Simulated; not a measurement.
# Hybrid functionals on random alloy of the zinc-blende GaP-InP line, x = 0.75 (64 atoms), part 4 of 4

Aim: see how levels and forces of random alloy of the zinc-blende GaP-InP line, x = 0.75 (64 atoms) change from semilocal to hybrid functionals, and at what cost.

Kohn-Sham DFT, PBE, PAW (set soft_2), plane waves.

The cell: 8 Ga, 32 P and 24 In. The host structure and its lattice constant were typed by rule, without a check against the phase diagram. Only the Γ point is sampled, in a cell whose shortest periodic width is 12 Å.

So far. Step 8 (Functional B3LYP): Forces differ from the reference by 25 meV/Å r.m.s., 5.4 % of their size; the pressure by +0.89 GPa and the gap by +1.1 eV. It took 3 min and 22 cycles; the reference's time can't be set against it, since the two runs asked for unlike analyses. Step 9 (A run with a doubtful setting): The change made on purpose: support_functions.accuracy = "low", scf.mixing.beta = 1.0, scf.mixing.ndim = 1 and scf.mixing.preconditioner = "none".

### 11. The reference in detail (continued)

Electrostatic potential energy in the ac plane at fractional y = 0.000, with atoms of Ga and In within 0.2 Å of it. With pseudopotentials it is smooth inside the atoms' cores, unlike the true potential.

Ten even steps from '0' (-35 eV) to '9' (11 eV), each cell a mean:
```
445899999999984000168999999999754
568999999999997534689999999999976
999999999999999888999999999999999
999999887899999999999988778999999
999998644468999999999873113799999
999997444448999999999840000489999
999998544458999999999851001589999
999999866689999999999986446899999
999999999999999999999999889999999
889999999999998777899999999999998
457999999999986211479999999999864
445899999999983000168999999999744
445899999999984000268999999999754
568999999999997544689999999999976
999999999999999988999999999999999
999999877789999999999998778999999
999998521258999999999974114799999
999997200027999999999850000489999
999997300037999999999851001589999
999998754578999999999985335899999
999999988899999999999998888999999
889999999999998877899999999999998
457899999999986312479999999999864
445899999999983000168999999999744
```
Columns run along a (11.7 Å; values clipped at the 3rd and 97th percentile), rows up along c (11.7 Å). Atoms in or near the plane, at fractional coordinates: Ga at (0.00, 0.00), In at (0.25, 0.25), Ga at (0.00, 0.50), Ga at (0.25, 0.75), In at (0.50, 0.00), In at (0.75, 0.25), In at (0.50, 0.50), In at (0.75, 0.75).

Mean Löwdin charges: Ga +0.11, In +0.32, P -0.23 e. Charges this small depend on the projection, at times even in sign. The charge on P changes by -0.054 e for each In neighbour that takes the place of another kind, on average.

### 12. Local order

These statistics describe the geometry on which the runs were made.

Density 4.47 g/cm³, 24.99 Å³ an atom.

Pair distribution functions g(r), in bins of 0.2 Å:

| r (Å) | total | P-P | P-In | P-Ga | In-In | In-Ga | Ga-Ga |
| --- | --- | --- | --- | --- | --- | --- | --- |
| 2.40 | 0.66 | 0.00 | 1.23 | 1.62 | 0.00 | 0.00 | 0.00 |
| 2.60 | 5.55 | 0.00 | 11.20 | 10.80 | 0.00 | 0.00 | 0.00 |
| 2.80 | 0.00 | 0.00 | 0.00 | 0.00 | 0.00 | 0.00 | 0.00 |
| 3.00 | 0.00 | 0.00 | 0.00 | 0.00 | 0.00 | 0.00 | 0.00 |
| 3.20 | 0.00 | 0.00 | 0.00 | 0.00 | 0.00 | 0.00 | 0.00 |
| 3.40 | 0.00 | 0.00 | 0.00 | 0.00 | 0.00 | 0.00 | 0.00 |
| 3.60 | 0.00 | 0.00 | 0.00 | 0.00 | 0.00 | 0.00 | 0.00 |
| 3.80 | 0.00 | 0.00 | 0.00 | 0.00 | 0.00 | 0.00 | 0.00 |
| 4.00 | 0.60 | 1.20 | 0.00 | 0.00 | 1.33 | 1.00 | 1.20 |
| 4.20 | 6.40 | 12.76 | 0.00 | 0.00 | 12.35 | 13.70 | 10.50 |
| 4.40 | 0.00 | 0.00 | 0.00 | 0.00 | 0.00 | 0.00 | 0.00 |
| 4.60 | 0.00 | 0.00 | 0.00 | 0.00 | 0.00 | 0.00 | 0.00 |
| 4.80 | 4.97 | 0.00 | 9.89 | 10.05 | 0.00 | 0.00 | 0.00 |
| 5.00 | 0.12 | 0.00 | 0.27 | 0.10 | 0.00 | 0.00 | 0.00 |
| 5.20 | 0.00 | 0.00 | 0.00 | 0.00 | 0.00 | 0.00 | 0.00 |
| 5.40 | 0.00 | 0.00 | 0.00 | 0.00 | 0.00 | 0.00 | 0.00 |
| 5.60 | 0.00 | 0.00 | 0.00 | 0.00 | 0.00 | 0.00 | 0.00 |
| 5.80 | 1.69 | 3.31 | 0.00 | 0.00 | 3.49 | 3.39 | 3.50 |
| 6.00 | 0.05 | 0.18 | 0.00 | 0.00 | 0.00 | 0.09 | 0.00 |
| 6.20 | 0.02 | 0.00 | 0.04 | 0.00 | 0.00 | 0.00 | 0.00 |
| 6.40 | 2.92 | 0.00 | 5.84 | 5.86 | 0.00 | 0.00 | 0.00 |
| 6.60 | 0.00 | 0.00 | 0.00 | 0.00 | 0.00 | 0.00 | 0.00 |
| 6.80 | 0.00 | 0.00 | 0.00 | 0.00 | 0.00 | 0.00 | 0.00 |
| 7.00 | 0.02 | 0.05 | 0.00 | 0.00 | 0.04 | 0.07 | 0.00 |
| 7.20 | 4.63 | 9.24 | 0.00 | 0.00 | 9.33 | 8.97 | 10.09 |
| 7.40 | 0.00 | 0.00 | 0.00 | 0.00 | 0.00 | 0.00 | 0.00 |
| 7.60 | 2.76 | 0.00 | 5.52 | 5.51 | 0.00 | 0.00 | 0.00 |
| 7.80 | 0.00 | 0.00 | 0.00 | 0.00 | 0.00 | 0.00 | 0.00 |

Bonds by pair of elements; cutoffs follow the first minimum of g(r), held within bounds set by covalent radii, and pairs that aren't listed don't count as bonded:

| pair A-B | cutoff (Å) | bonds | mean length (Å) | spread (Å) | shortest (Å) | B about A | A about B |
| --- | --- | --- | --- | --- | --- | --- | --- |
| P-In | 2.98 | 96 | 2.53 | 0.027 | 2.44 | 3 | 4 |
| P-Ga | 2.98 | 32 | 2.54 | 0.026 | 2.49 | 1 | 4 |

How many atoms have how many bonded neighbours:

| element | mean | 4 |
| --- | --- | --- |
| Ga | 4 | 8 |
| In | 4 | 24 |
| P | 4 | 32 |

Rings of the network by King's shortest-path rule, up to 12 atoms, one path for each pair of neighbours; H, halogens, alkali and alkaline-earth atoms are left out, and the last column divides by all other atoms, bonded or not:

| ring size (atoms) | rings | per network atom |
| --- | --- | --- |
| 6 | 126 | 1.97 |

For some of the pairs, g(r) has its first main peak near 4.13 Å (P-P), 2.53 Å (P-In), 2.53 Å (P-Ga), 4.14 Å (In-In), 4.14 Å (In-Ga) and 4.12 Å (Ga-Ga). By these cutoffs all Ga atoms have 4, all In atoms have 4 and all P atoms have 4 bonded neighbours. All rings counted have 6 atoms.

A closer look about P24, which bears the longest force: 10 atoms, nearest first, numbered in the order of the input, with positions taken from that point.

| atom | x | y | z | distance (Å) | bonds | Löwdin charge (e) | Fx | Fy | Fz (eV/Å) |
| --- | --- | --- | --- | --- | --- | --- | --- | --- | --- |
| P24 | 0.00 | 0.00 | 0.00 | 0.00 | 4 | -0.23 | 1.18 | -0.07 | 1.11 |
| In23 | -1.41 | -1.40 | -1.41 | 2.44 | 4 | 0.32 | -0.47 | -0.50 | -0.40 |
| In5 | -1.44 | 1.48 | 1.49 | 2.55 | 4 | 0.32 | -0.11 | 0.13 | -0.50 |
| In33 | 1.48 | 1.49 | -1.46 | 2.56 | 4 | 0.32 | -0.03 | -0.05 | 0.29 |
| Ga51 | 1.48 | -1.48 | 1.49 | 2.57 | 4 | 0.12 | 0.07 | 0.31 | -0.12 |
| P30 | 0.04 | -2.89 | -2.89 | 4.09 | 4 | -0.17 | -0.14 | -1.26 | -0.05 |
| P28 | -2.90 | 0.03 | -2.91 | 4.11 | 4 | -0.16 | 0.15 | 1.13 | 0.05 |
| P22 | 0.02 | -2.89 | 2.93 | 4.11 | 4 | -0.22 | 0.88 | 0.32 | -0.44 |
| P18 | -2.90 | -2.92 | 0.00 | 4.12 | 4 | -0.23 | -0.54 | 1.05 | 0.69 |
| P20 | -2.88 | 0.03 | 2.95 | 4.12 | 4 | -0.17 | -1.49 | -0.13 | -0.03 |

The column of bonds counts only the pairs P-In within 2.98 Å, P-Ga within 2.98 Å; other neighbours, such as metal atoms beside each other in a compound, aren't counted, and periodic images can show an atom twice.

### 13. Summary of results

| Property | Result |
| --- | --- |
| free energy per atom | -2950.0809 eV/atom |
| density | 4.469 g/cm³ |
| pressure | 0.7926 GPa |
| r.m.s. force component | 0.4704 eV/Å |
| gap (highest filled to lowest empty level) | 0.5643 eV |
| wall time of the 8 DFT runs | 15 min |

What this shows: In order of size, the gap is 0.335 eV (LDA), 0.473 eV (PBEsol), 0.564 eV (PBE), 1 eV (r2SCAN), 1.40 eV (HSE06), 1.63 eV (B3LYP) and 2.07 eV (PBE0). Among the changes of functional, dispersion, potentials or spin set against this reference, functional LDA moves the forces most, by 36 meV/Å r.m.s. (7.7 %). The gap changes by +0.83 eV with HSE06.

Between filled and empty levels lie 0.564 eV at Γ alone; the mesh holds the band edges only if they fold onto it, so the gap at this level can be narrower or closed, while semilocal functionals tend to narrow gaps against experiment. With the cutoffs above, all Ga atoms have 4, all In atoms have 4 and all P atoms have 4 bonded neighbours.

Caveats: The geometry was built by rule, was displaced at random and isn't relaxed at this level: its force components are 0.47 eV/Å r.m.s.

Wall times in the study that this comes from, which may hold more runs than are used here (SCF and DOS, In3GaP4, 64 atoms, k-mesh 1×1×1), all on 4 threads of Intel Xeon Platinum 8581C at 2.30GHz (Emerald Rapids), shared host:

| level | cutoff | wall time |
| --- | --- | --- |
| PBE | 420 eV | 11 s |
| HSE06 | 420 eV | 3.7 min |
| r2SCAN | 500 eV | 30 s |
| LDA | 420 eV | 11 s |
| PBE0 | 420 eV | 3.7 min |
| PBEsol | 420 eV | 9.6 s |
| B3LYP | 420 eV | 3 min |

[Logs are printed without paths, hosts, clocks, repeated set-up lines and the standing remarks that a program may print on its own settings, such as how far it seeks lower states.]

[Hosts, paths, dates, database ids (printed as entryN), source tags and the programs' standing remarks are cut or masked in the printed files.]
